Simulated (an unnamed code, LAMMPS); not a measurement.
# N in place of O at several sites of glassy 67P2O5-33MgO (mol %) (80 atoms), part 4 of 4

Aim: make N in place of O at several sites of glassy 67P2O5-33MgO (mol %) (80 atoms), relax each, and compare their energies.

unnamed code; Kohn-Sham DFT, PBE, PAW (set soft_2), plane waves.

The cell: 20 P, 5 Mg and 55 O. The quench rate of 25 K/ps far exceeds what a furnace or splat quench reaches. The network of bonds at the start is that of the classical potential that made the cell. Sampling is at Γ alone, for a cell whose shortest periodic width is 10 Å.

So far. Step 9 (N on a site of O, site O33): The relaxation converged after 26 steps, 0.857 eV below its start, with a largest force component of 0.046 eV/Å.

## 10. N on a site of O, site O37

The site has 2 bonded neighbours (P2) at 1.61 Å on average. 

File input.yaml:

```yaml
crystal:
  lattice:
    - [9.9517, 0.0, 0.0]
    - [0.0, 9.9517, 0.0]
    - [0.0, 0.0, 9.9517]
  atoms:
    [... atom lines 1 to 33 left out ...]
    - { symbol: O, position: [0.28128, 0.08266, 0.012] }
    - { symbol: O, position: [0.21871, 0.60081, 0.35447] }
    - { symbol: O, position: [0.57287, 0.8349, 0.28208] }
    - { symbol: "N", position: [0.73182, 0.23746, 0.03035], spin: 0.6 }
    - { symbol: O, position: [0.74443, 0.0036, 0.03763] }
    - { symbol: O, position: [0.40466, 0.02806, 0.21398] }
    - { symbol: O, position: [0.48749, 0.26538, 0.21422] }
    [... atom lines 41 to 80 left out ...]
magnetization:
  spin_polarized: true
kpoints:
  mp_grid: { grid: [1, 1, 1] }
hamiltonian:
  xc: pbe
scf:
  occupations: { method: fermi_dirac, width: 0.025 }
  lower_state_search: "off"
output:
  forces: true
  eigenvalues: true
relax:
  f_tol: 0.05
  max_steps: 90
```

On the command line:

```sh
$ dft run input.yaml --threads 4 --pin off --max-ram 8192MiB --backend cpu --events-out ev --progress --plain --runs-dir out
```

Numbers of over 12 decimals in the logs are rounded to 6 here.

The log of the run:

```text
[...]
Pseudopotentials: kind: paw
Pseudopotential: P, paw, valence charge 5, recommended cutoff 420 eV (normal), P.paw
Pseudopotential: Mg, paw, valence charge 10, recommended cutoff 420 eV (normal), Mg.paw
Pseudopotential: O, paw, valence charge 6, recommended cutoff 420 eV (normal), O.paw
Pseudopotential: N, paw, valence charge 5, recommended cutoff 420 eV (normal), N.paw
[... 5 lines on functional and potentials left out ...]
Crystal: 80 atoms, lattice volume = 985.580 Å³
Basis set: ecut = 420 eV, 19309 PW (Γ), exchange–correlation on 144×144×144 points (8 copies of the dense FFT grid, shifted against one another)
Bands: 321, of which v1, the nominal top of the filled ones, is band 240 counted from 1 (239 counted from 0)
Symmetry: 1 space group operations
Space group: P1 (ITA 1), of the structure as read, at distance tolerance 1.0e-4 Å
Magnetic group: BNS 1.1 (UNI 1), of the structure as read, at distance tolerance 1.0e-4 Å
k-points: 1
[... 9 lines on functional and potentials left out ...]
Initial density: superposition of atomic densities (chi_scale 0.1, normalization cell, long waves kept (reshape's long-wave potential 0.86 eV rms))
Starting moments: Σ|m| = 1.8 μB on 3 of 80 sites
Initial wavefunctions: pseudopotential atomic-orbital guess
[...]
SCF iter   1: F=—  HF=-55835.230169 eV  |F-HF|=—  |Δ(HF+E_count)|=         —  Δρ=6.42e-2 (↑6.22e-2 ↓6.42e-2)  dr2=1.70e2  dr2_m=3.19e-1  M=0.063 μB ∫|m|=0.301 μB  β_m=0.30  ethr=3.10e-3  ⟨swp⟩=7.0  Hψ=3055  notcnv=0  defer=50
preconditioner: auto → Kerker (q_TF=auto, 2.419 Å⁻¹)  [metal: Δε(μ)=0.006 eV  Ē_g=17.206 eV  σ=0.025 eV  W_gap=0.06  n_scr=250 (ndim 8)  ℏωp=24.8 eV  f_vac=0.080  D(μ)=19.93/eV (n_scr^D=122)]
spin=Collinear: Kerker preconditioning applied to the charge; magnetization (m = ρ↑ − ρ↓) channel mixes plain (no charge-response kernel on spin).
SCF iter   2: F=—  HF=-55806.181709 eV  |F-HF|=—  |Δ(HF+E_count)|=    2.90e1  Δρ=3.66e-2 (↑3.66e-2 ↓3.66e-2)  dr2=6.81e1  dr2_m=2.44e-1  M=0.998 μB ∫|m|=1.055 μB  β_m=0.30  ethr=3.10e-3  ⟨swp⟩=3.0  Hψ=1167  notcnv=0  defer=154
preconditioner: auto → Resta (q_TF=auto, 2.419 Å⁻¹)  ε∞=3.2  [insulator: Δε(μ)=0.294 eV  Ē_g=16.775 eV  σ=0.025 eV  W_gap=0.99  n_scr=250 (ndim 8)  ℏωp=24.8 eV  f_vac=0.083  D(μ)=0.28/eV (n_scr^D=0)  ε∞_Penn≈3.2]
spin=Collinear: Resta preconditioning applied to the charge; magnetization (m = ρ↑ − ρ↓) channel mixes plain (no charge-response kernel on spin).
SCF iter   3: F=—  HF=-55791.319396 eV  |F-HF|=—  |Δ(HF+E_count)|=    1.49e1  Δρ=2.26e-2 (↑1.95e-2 ↓2.26e-2)  dr2=2.59e1  dr2_m=1.61e-1  M=0.104 μB ∫|m|=0.296 μB  β_m=0.30  ethr=3.10e-3  ⟨swp⟩=5.0  Hψ=1728  notcnv=0  defer=154
[...]
SCF iter  13: F=-55786.019456 eV  HF=-55786.019468 eV  |F-HF|=1.15e-5  |Δ(HF+E_count)|=   1.21e-5  Δρ=4.57e-5 (↑1.57e-5 ↓4.57e-5)  dr2=2.60e-5  dr2_m=4.38e-6  M=1.000 μB ∫|m|=1.102 μB  β_m=0.74  ethr=1.30e-8  ⟨swp⟩=19.0  Hψ=4847  notcnv=0
SCF iter  14: F=-55786.019469 eV  HF=-55786.019470 eV  |F-HF|=1.82e-6  |Δ(HF+E_count)|=   2.88e-6  Δρ=1.89e-5 (↑8.79e-6 ↓1.89e-5)  dr2=4.18e-6  dr2_m=8.41e-7  M=1.000 μB ∫|m|=1.103 μB  ethr=5.43e-9  ⟨swp⟩=4.0  Hψ=2066  notcnv=0
SCF 1 converged in 14 iterations: F = -55786.019469 eV  dr2 = 4.18e-6
[...]
relax step   1: F+E_penalty+E_count = -55786.01946858 eV  Δ(F+E_penalty+E_count) = +0.000e0 eV  max|allowed force component| = 7.184e-1 eV/Å  Δτ_max = 0.0000 Å  (14 SCF iters, dr2 threshold 6.25e-5 eV, accepted)
[...]
relax step   2: F+E_penalty+E_count = -55786.08649238 eV  Δ(F+E_penalty+E_count) = -6.702e-2 eV  max|allowed force component| = 5.627e-1 eV/Å  Δτ_max = 0.0416 Å  (7 SCF iters, dr2 threshold 3.23e-5 eV, accepted)
[...]
relax step   5: F+E_penalty+E_count = -55786.23746100 eV  Δ(F+E_penalty+E_count) = -3.415e-2 eV  max|allowed force component| = 2.889e-1 eV/Å  Δτ_max = 0.0539 Å  (7 SCF iters, dr2 threshold 2.45e-5 eV, accepted)
[...]
relax step   8: F+E_penalty+E_count = -55786.29278587 eV  Δ(F+E_penalty+E_count) = -3.263e-2 eV  max|allowed force component| = 9.516e-2 eV/Å  Δτ_max = 0.0956 Å  (10 SCF iters, accepted)
Step cancelled. What follows is not a result of the run: it is the report of the last solve that finished, which converged after 10 SCF iterations.
Magnetization: 1.0000 μB (240.0000 up, 239.0000 down)
Absolute magnetization: 1.1070 μB (∫|ρ↑−ρ↓|, with the PAW one-centre terms)
Spin contamination: 0.0035 ħ² per cell (⟨S²⟩ above its minimum at these occupations)
Per-site moments (μB) at R_I (Å): [(2.29019931975781e-6, 0.602612), (8.594789412137563e-7, 0.617903), (-3.1426486157193414e-5, 0.609209), (-0.00534561, 0.616661), (-0.00238062, 0.637009), [...]
Free energy (F): -55786.292786 eV
Harris-Foulkes:  -55786.292786 eV  (|F-HF|=7.44e-9)
Internal energy: -55786.292785 eV  (E = F + TS)
E sigma→0 (E₀):  -55786.292786 eV
Entropy (-TS):   -0.000000 eV (-0.000 meV/atom)
Fermi energy:    4.264324 eV
--- Per-component energies (eV) ---
[...]
Σ components = -55786.292786   (vs F -55786.292786, Δ=0.00e0)
--- Forces (eV/Å), atoms counted from 1 ---
  atom   1  P      0.05885478     0.03065614     0.01107689
  atom   2  P      0.01944630     0.02100413    -0.01312836
  atom   3  P     -0.03296002    -0.04995997    -0.04875492
  atom   4  P     -0.02474636     0.03926918    -0.04254970
[...]
atom  80  O      0.00466047    -0.00399212    -0.00775368
  max |Σ_I F_I| component: 5.11e-5 eV/Å
--- Band table (eV) ---
  k-point 0 ↑: bands = ["-70.2798", "-69.6973", "-69.1160", "-68.9492", [... 305 levels ...], "13.9738", "13.9980", "14.1468", "14.1686", "14.1993", "14.2072", "14.2847", "14.3899", "14.4472", "14.4654", "14.5494", "14.6036"]
  k-point 0 ↓: bands = ["-70.2798", "-69.6973", "-69.1159", "-68.9492", [... 305 levels ...], "13.9792", "14.0111", "14.1567", "14.1758", "14.2099", "14.2153", "14.2976", "14.3998", "14.4514", "14.4752", "14.5569", "14.6148"]
End of that report.
Error: SIGTERM received: cancelled by the caller after 8 completed ionic steps
```

Wall time 2.9 min (4 threads of Arm Neoverse V2, shared host); peak memory 1.9 GiB.

The relaxation was stopped at its limit after 8 steps, 0.273 eV below its start, with a largest force component of 0.095 eV/Å.

Local excerpt of 10 atoms (numbers count through the whole input) about the N atom, after relaxation; x, y, z are measured from there.

| atom | x | y | z | distance (Å) | bonds |
| --- | --- | --- | --- | --- | --- |
| N37 | 0.00 | 0.00 | 0.00 | 0.00 | 2 |
| P4 | 0.90 | 1.33 | 0.16 | 1.61 | 4 |
| P5 | -0.88 | -1.10 | -0.81 | 1.62 | 5 |
| O38 | 0.00 | -2.34 | 0.20 | 2.35 | 2 |
| O43 | -1.21 | 0.01 | -2.06 | 2.39 | 2 |
| O64 | 1.16 | 1.20 | 1.85 | 2.49 | 2 |
| O50 | 0.00 | 2.50 | -0.07 | 2.50 | 1 |
| O31 | -2.27 | -1.17 | -0.14 | 2.55 | 2 |
| O28 | 2.24 | 1.35 | -0.50 | 2.66 | 2 |
| O29 | 2.36 | -1.28 | 0.65 | 2.76 | 1 |

The column of bonds counts only the pairs O-P within 2.11 Å, O-Mg within 2.68 Å, P-N within 2.02 Å; other neighbours, such as metal atoms beside each other in a compound, aren't counted, and periodic images can show an atom twice.

The largest move is 0.40 Å, by Mg22.

## 11. The sites compared

All these cells hold the same atoms, so their energies can be compared with no chemical potential.

```csv
site,neighbours,mean distance (Å),atoms within 6 Å,energy over the best site (eV),before relaxation (eV),gain on relaxing (eV),moment (μB)
O31,P2,1.66,70,0.00,0.55,0.94,1.0
O55,P2,1.59,80,0.06,0.00,0.33,1.0
O37 *,P2,1.61,73,0.36,0.24,0.27,-
O78,P,1.49,70,0.74,1.46,1.11,1.0
O33,MgP,1.72,77,1.03,1.50,0.86,1.0
O70,Mg2P,1.99,76,1.21,1.04,0.22,1.0
```

* The relaxation didn't finish, so this cell's energy would fall further, and differences against it can move either way. Neighbours are those of the relaxed host within 2.11 Å (O-P), 2.58 Å (O-Mg); other pairs aren't counted.

## 12. What came out

The cheapest site is O31 (2 neighbours, P2); the dearest, O70 (3 neighbours, Mg2P), costs 1.2 eV more. By coordination the energies over the best site are 0.74 eV with 1 neighbour, 0.00 to 1.03 eV with 2 neighbours and 1.21 eV with 3 neighbours. Relaxation changes the order: the best site before relaxing was O55.

**Limits.** Defects are neutral and interact with their images. The reference ran with fixed occupations, but 6 of the 6 defect cells with fermi-dirac smearing of 0.025 eV, spin polarised. In a disordered cell the relaxation can also rearrange atoms far from the site. In the spin-polarised runs the search for a state of lower energy was switched off. Only 6 of the 55 O sites were tried; unless symmetry makes the others alike to these, a cheaper one may exist. A local or semilocal functional tends to spread out the unpaired spin of such defects. The stress is far from hydrostatic: its diagonal is 3.0, -0.8, -2.3 GPa, compression counted positive.

The DFT runs together took 45 min of wall time.

[Logs are printed without paths, hosts, clocks, repeated set-up lines and the standing remarks that a program may print on its own settings, such as how far it seeks lower states.]

[Hosts, paths, dates, database ids (printed as entryN), source tags and the programs' standing remarks are cut or masked in the printed files.]
